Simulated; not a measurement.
Entries from a set of simulations; values are calculated unless marked as measured.

### λ, α²F and ρ(T) of Ru(0001) film of 4 layers

The cell holds 4 atoms: 4 Ru. Its edges and angles: a = 2.654 Å, b = 2.654 Å, c = 36.894 Å, α = 90.0°, β = 90.0°, γ = 120.0°. It derives from Ru. Vacuum lies along c.

```xyz
4
Lattice="2.6543 0.0000 0.0000 -1.3272 2.2987 0.0000 0.0000 0.0000 36.8936" Properties=species:S:1:pos:R:3
Ru    0.0000    1.5325    5.6247
Ru    1.3272    0.7662    7.7028
Ru    0.0000    1.5325    9.8440
Ru    1.3272    0.7662   11.9221
```

```
method                                          : DFT PBEsol, scalar-relativistic, plane waves, PAW; PAW set soft_1
program                                         : unnamed code
settings of one run                             : cutoff 420 eV, 12×12×1 k-mesh, Methfessel-Paxton occupations, smearing width 0.2 eV, 24×24×1 scattering mesh, 3×3×1 q-mesh, PAW set soft 1
cost                                            : 8 runs, 25 min in all on 4 threads of Arm Neoverse V1, shared host (the runs of this entry)
notes                                           : Values taken over the cell’s volume include its vacuum. The program’s warnings: symmetry narrowed by fft grid. The structure is a hand-built model. In the run quoted no mode is imaginary at the wavevectors of the 3×3×1 mesh; wavevectors off that mesh are interpolated. Only scattering by harmonic phonons counts; impurities, grain boundaries and thermal expansion are left out. The structure was built by hand as an ordered model, and its stability against other phases was not tested.
run                                             : PBEsol, q 3×3×1, k 12×12×1, scattering 24×24×1
coupling constant λ                             : 0.506
log mean phonon energy ħω_log                   : 21.4 meV
states at the Fermi level                       : 2.88 states/eV/spin/cell
sheet resistance at 300 K                       : 88.9 Ω per square
change between its two finest scattering meshes : λ 28 %
time of that run                                : 11 min
```

On the last rung that gave a resistivity at the base settings (q 3×3×1, k 12×12×1, scattering 24×24×1), Ru(0001) film of 4 layers has λ = 0.51 and a phonon-limited sheet resistance of 88.9 Ω per square at 300 K.

[Logs are printed without paths, hosts, clocks, repeated set-up lines and the standing remarks that a program may print on its own settings, such as how far it seeks lower states.]

[Hosts, paths, dates, database ids (printed as entryN), source tags and the programs' standing remarks are cut or masked in the printed files.]
